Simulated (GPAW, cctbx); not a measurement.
# HfOs: deformation density and structure factors from DFT

Question: by how much does bonding change the X-ray structure factors of HfOs, how firmly does DFT give the change, and what does a routine refinement make of it?

The structure was built from the caesium chloride structure type, with a starting volume within about 10 % of a database entry's, and then relaxed; it need not be the stable form. All numbers below are calculated.

### 1. Find the equilibrium geometry

The density hangs on the geometry, so cell and atoms are relaxed first, with the symmetry held. The cutoff is set higher than for the density because stress converges slowly with plane waves.

Settings: GPAW 26.7.0, PBE, 570 eV, 6×6×6 k-points, Fermi–Dirac width 0.1 eV, BFGS to 0.03 eV/Å.

```text
cell
1.0
     3.191663994    0.000000000    0.000000000
     0.000000000    3.191663994    0.000000000
     0.000000000    0.000000000    3.191663994
Hf Os
1 1
Direct
0.000000000 0.000000000 0.000000000
0.500000000 0.500000000 0.500000000
```

```console
$ OMP_NUM_THREADS=1 mpirun -n 4 gpaw python run.py > gpaw.log
```

```text
BFGS:    0      -19.854055        1.686396
BFGS:    1      -19.940923        0.723604
BFGS:    2      -19.961820        0.046378
BFGS:    3      -19.961922        0.001580
cell  3.2617 3.2617 3.2617  90.00 90.00 90.00
volume 34.702 A^3, largest force 0.000 eV/A, largest stress 0.01 GPa
```

After 3 steps the volume has changed by +6.7 % and the energy by -0.108 eV; the largest stress left is 0.01 GPa. It took 14 s on 4 cores of Arm Neoverse V1 (shared host), peak memory 0.72 GiB.

Relaxed structure: Pm-3m (no. 221), a = 3.2617 Å, b = 3.2617 Å, c = 3.2617 Å, α = 90.00°, β = 90.00°, γ = 90.00°.

```csv
atom,mult.,x,y,z
Os1,1,1/2,1/2,1/2
Hf1,1,0,0,0
```

### 2. The all-electron density

X-rays see the whole electron density, so the PAW density is rebuilt with its core regions. Subtracting spherical free atoms from the same code cancels the cores and leaves the deformation density Δρ, the part due to bonding.

Settings: PBE, 450 eV, 7×7×7 k-points, Fermi–Dirac width 0.1 eV; primitive cell of 2 atoms.

```console
$ OMP_NUM_THREADS=1 mpirun -n 4 gpaw python run.py > gpaw.log
```

```text
|iter:   1|       0s |  -20.263207 | +0.09 |       |
|iter:   2|       1s |  -20.213064 | -2.23 | -1.29 |
|iter:   3|       1s |  -20.084208 | -1.56 | -1.31 |
...
|iter:   7|       1s |  -20.005689c| -5.17 | -3.35 |
|iter:   8|       1s |  -20.005691c| -5.75 | -3.73 |
|iter:   9|       2s |  -20.005691c| -7.49c| -4.85c|
```

```text
grid (32, 32, 32)  electrons 148.000  moved by bonding 0.620 e
deformation density beyond 0.5 A of the nuclei: max 0.198, min -0.392 e/A^3
atom        x       y       z   Voronoi charge  moment
Os1    0.5000  0.5000  0.5000     -0.220       0.00
Hf2    0.0000  0.0000  0.0000      0.220       0.00
mean inner potential of superposed free atoms 34.017 V
total magnetic moment 0.000 muB
```

Deformation density in a plane through the shortest contact of the Os atom at the origin, in 0.01 e/Å³ (clipped at ±99); x from -1.6 to 4.4 Å, y from 2.4 down to -2.4 Å:

```text
  .   3   4   2  -3   1   .   .  -2  -2   4   5   8   .   .   2
-25 -12   2   3  -2  -3   1  -7  -9  -2   3   3   6  16 -23 -14
 -3  -1   3   4   2   0  -2  -6  -5  -1   1   3   5   5  -3  -1
  3   4   3   1   3   5   3   1  -1  -3  -3  -1   2   3   3   4
  2   3  -5 -16   4   9   3   3   0  -7 -10  -3  -3  -2   2   3
  1   4  -3 -32   .   7   3   4   0  -6  -4   .   1  -4   0   4
  1   5  13   .   .   .  12   5   1  -1   .   .   .  -1   0   5
  0   4   3   7   . -32  -2   4   1  -4   1   .  -4  -6   0   4
  0   3   3   9   3 -16  -4   3   2  -2  -3  -3 -10  -7   0   3
 -1   1   3   5   3   1   3   4   3   3   2  -1  -3  -3  -1   1
 -5  -6  -2   0   2   4   3  -1  -3   5   5   3   2  -1  -5  -6
-10  -6   1  -3  -2   3   1 -13 -24  15   6   3   3  -2  -9  -7
 -2   .   .   1  -3   3   4   2   .   .   8   5   4  -2  -2   .
```

Atoms in or within 0.15 Å of the plane: Os (0.0, 0.0), Hf (2.8, 0.0) Å. Dots mark points within about 0.45 Å of a nucleus; large values next to them are atomic features.

Os gains most (-0.22 e) and Hf loses most (+0.22 e), as electronegativity suggests. Along the shortest contact from the Os atom at the map's origin, Os–Hf at 2.82 Å, Δρ is +0.04 e/Å³ at the midpoint and highest, +0.19, 0.58 Å from Os (points within 0.5 Å of a nucleus left out): little piles up between the atoms. At the midpoints of other shortest contacts it is +0.04 (Os–Os, 3.26 Å) and -0.02 (Hf–Hf, 3.26 Å) e/Å³. Point values carry grid noise of about 0.01 e/Å³. The run needed 9 iterations, 5.8 s.

### 3. Structure factors

The Fourier components of Δρ, added to those of the free atoms, give the static X-ray structure factors; the Mott–Bethe relation turns them into the Fourier components V of the potential that fast electrons feel.

```text
static structure factors of the conventional cell: F in electrons, V (Mott-Bethe) in volts
   h  k  l      d  |F| table  |F| free   |F| DFT   change   |V| free  |V| DFT  change %
   0  1  0  3.2617     3.767     3.767     3.897    0.130     0.328    0.145    -55.7
   0  1  1  2.3064   122.690   122.538   122.351   -0.186    17.891   18.021      0.7
   1  1  1  1.8831     3.035     3.070     2.964   -0.105     0.436    0.485     11.3
   0  2  0  1.6308   110.251   110.018   109.853   -0.165    13.344   13.402      0.4
   0  2  1  1.4587     2.927     2.940     2.874   -0.066     0.298    0.316      6.2
   1  2  1  1.3316   101.293   101.153   101.272    0.119    10.972   10.944     -0.3
   0  2  2  1.1532    94.359    94.285    94.368    0.083     9.435    9.421     -0.2
   1  2  2  1.0872     2.870     2.930     3.002    0.072     0.167    0.156     -6.8
   0  3  0  1.0872     2.870     2.930     2.804   -0.126     0.167    0.187     11.8
   0  3  1  1.0314    88.781    88.716    88.599   -0.117     8.331    8.347      0.2
   1  3  1  0.9834     2.850     2.919     2.903   -0.015     0.138    0.140      1.4
   2  2  2  0.9416    84.148    84.055    84.151    0.096     7.488    7.477     -0.2
   0  3  2  0.9046     2.835     2.898     2.921    0.023     0.119    0.117     -2.1
```

The largest X-ray change is -0.19 e on 011, 0.2 % of |F|. For electrons V goes as (Z − F)/g², so a change of F counts against Z − F, which is small at low angle and wherever the atoms' terms cancel: |V| of 010 moves by -55.7 % (0.33 to 0.14 V) against +3.5 % in |F|. These compare absolute values; so weak a component may also change sign. The last three rows still change by up to 0.10 e, so the effect has not died out in this range. The tabulated Hartree–Fock atoms differ from the free DFT atoms by up to 0.23 e, so the choice of reference atom matters too.

### 4. The functional ladder

The same geometry is run with other functionals, to see whether the bonding signal is larger than the spread between approximations. Free atoms are LDA for LDA and PBE otherwise; meta-GGAs and hybrids keep PBE cores. Any other changed setting is in the row's label.

| run | ΔF 011 (e) | ΔF 020 (e) | ΔF 010 (e) | q(Os) (e) | moved (e) | time |
| --- | --- | --- | --- | --- | --- | --- |
| PBE | -0.186 | -0.165 | +0.130 | -0.220 | 0.620 | 5.8 s |
| LDA | -0.178 | -0.175 | +0.131 | -0.219 | 0.592 | 5.3 s |
| RPBE | -0.184 | -0.157 | +0.135 | -0.228 | 0.634 | 5.8 s |
| r2SCAN | -0.167 | -0.153 | +0.154 | -0.254 | 0.681 | 8.2 s |
| PBE 300 eV | -0.191 | -0.168 | +0.127 | -0.218 | 0.610 | 5.2 s |
| PBE 650 eV | -0.186 | -0.165 | +0.130 | -0.220 | 0.623 | 7 s |
| PBE 3×3×3 | -0.172 | -0.176 | +0.167 | -0.260 | 0.623 | 4.8 s |
| PBE 1×1×1 (unsound) | +0.025 | -0.250 | +0.157 | -0.188 | 0.599 | 4.5 s |

At the base's settings ΔF(011) spans -0.186 to -0.167 e, a spread of 10 % of the PBE value; over the three listed reflections the spread is at most 18 %, so sign and size hold across the functionals. The run marked unsound (k-mesh far too coarse) misses ΔF(011) by 0.211 e. Times are from shared hosts.

### 5. Refining ordinary atoms against data with bonding

Routine crystallography fits spherical atoms. To see the bias, intensities are simulated from tabulated atoms plus the DFT change ΔF, so that bonding alone can misfit (2300 reflections of the full sphere, merged to the counts below, to 0.4 Å, 1.5 % proportional noise plus counting noise, assumed isotropic U as listed, Δρ smeared by the mean U) and refined with cctbx over different ranges.

| range | data | R1 | GooF | U Os1 (true 0.0067) | U Hf1 (true 0.0069) | largest shift (Å) | Δρ max, min (e/Å³) |
| --- | --- | --- | --- | --- | --- | --- | --- |
| all data | 85 | 0.0028 | 1.03 | 0.0067 | 0.0069 | 0.0000 | 0.30, -0.50 |
| low resolution, d > 0.84 | 14 | 0.0021 | 1.02 | 0.0068 | 0.0070 | 0.0000 | 0.09, -0.11 |
| high order, d < 0.75 | 66 | 0.0033 | 1.06 | 0.0067 | 0.0069 | 0.0000 | 0.23, -0.48 |
| occupancies free, d > 0.7 | 22 | 0.0021 | 0.95 | 0.0067 | 0.0070 | 0.0000 | 0.18, -0.12 |

With all data GooF is 1.03, so at this noise the bonding hardly shows; the top residual peak, near noise level, lies 0.60 Å from Hf and 2.53 Å from Os. No U is off by more than 3 s.u. at low resolution. Symmetry fixes every coordinate, so the shifts are zero by construction. With Os1 held at 1 and the scale free, the other occupancies refine to Hf1 1.001(0.001), within three s.u. of full.

### 6. Answer

Bonding moves 0.62 e in the primitive cell of HfOs and changes the structure factors of the conventional cell in the table above by at most 0.19 e (011, 0.2 %), and among reflections above 2 % of the strongest by up to 4.3 % (030). The shortest bond, Os–Hf, has Δρ = +0.04 e/Å³ at its midpoint. At the base's settings ΔF(011) spans -0.186 to -0.167 e, a spread of 10 % of the PBE value; over the three listed reflections the spread is at most 18 %, so sign and size hold across the functionals. With all data GooF is 1.03, so at this noise the bonding hardly shows. Limits: static density, frozen cores, no spin–orbit coupling.

[Outputs are excerpts: Python notices, other lines and further rows are left out; steps that failed or that the build refused (PBEsol, TPSS) are not shown.]

[Logs are printed without paths, hosts, clocks, repeated set-up lines and the standing remarks that a program may print on its own settings, such as how far it seeks lower states.]
